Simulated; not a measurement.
# 1T-TiTe2 under Ga2SSe, AA: dipole of the cell against applied field, fitted and tested on a withheld row

System: 1T-TiTe2 under Ga2SSe, AA, 2 Te, 1 Ti, 1 Se, 2 Ga and 1 S in the cell. Cell as run: a = 3.677, b = 3.677, c = 30.036 Å, angles 90.0, 90.0, 120.0°, 7 atoms. From the study “Stack of 1T-TiTe2 under Ga2SSe, unshifted in a perpendicular field”.

Method: plane-wave DFT, PBE-D3(BJ), built-in PAW; response to a field along the normal, atoms held. The program's warnings: xc potential rough in thin density. There is no gap over 0.03 eV, with or without the field. The main runs have no spin polarisation; a magnetic state could lie lower and would change these results. The field series itself is without spin-orbit coupling.

Results; the value marked ? is withheld:

```tsv
applied field (V/Å)	dipole of the cell (e·Å)
-0.2	-0.1767
-0.1	-0.0922
0	-0.0076
0.1	?
0.2	0.1622
0.35	0.2904
```

Fit the rows given and predict the dipole of the cell at applied field = 0.1 V/Å.

**Law.** In a weak field the induced dipole is proportional to the field, so the points should lie on a straight line whose intercept is the permanent dipole. In symbols, p = c0 + c1 F, with dipole of the cell in e·Å.

**Fit.** Least squares on 5 rows: the means are 0.05 for F and 0.03522 for the value; the sums about the means are Sxx = 0.2 and Sxy = 0.169835. So c1 = Sxy/Sxx = 0.849175 and c0 = 0.03522 − c1 × 0.05 = -0.0072387.

```tsv
applied field (V/Å)	computed	fit	computed − fit
-0.2	-0.1767	-0.17707	0.00037
-0.1	-0.0922	-0.09216	-0.00004
0	-0.0076	-0.00724	-0.00036
0.2	0.1622	0.16260	-0.00040
0.35	0.2904	0.28997	0.00043
```

The slope, 0.849 e Å²/V, is the response of the cell; times 14.40 eV Å it is a polarisability volume α of 12.2 Å³. Over the cell's area of 11.71 Å², 4πα/A = 13.1 Å, which in a slab model is d (1 − 1/ε).

**Prediction.** At applied field = 0.1 V/Å the law predicts 0.07768 e·Å. The computed value is 0.0772 e·Å, 0.00048 below the prediction (0.6 % of it). The row lies between fitted rows, so this is an interpolation. The miss is 1.4 times the rms residual of the fit, 0.00035.

Measured cost of this study's runs, whether or not they are used above (PBE-D3(BJ), TiGa2Te2SeS, 7 atoms, k-mesh 12×12×1, cutoff 420 eV), all on 4 threads of Intel Xeon Platinum 8488C (Sapphire Rapids), shared host:

| run | runs | wall time |
| --- | --- | --- |
| SCF, bands and DOS | 2 | 42 to 43 s each |
| SCF and bands | 4 | 27 to 29 s each |

[Logs are printed without paths, hosts, clocks, repeated set-up lines and the standing remarks that a program may print on its own settings, such as how far it seeks lower states.]

[Hosts, paths, dates, database ids (printed as entryN), source tags and the programs' standing remarks are cut or masked in the printed files.]

[Maps of the electrostatic potential energy from the program leave out the sawtooth potential of an applied field or a dipole correction, so their vacuum need not be flat; planar profiles and work functions include it.]
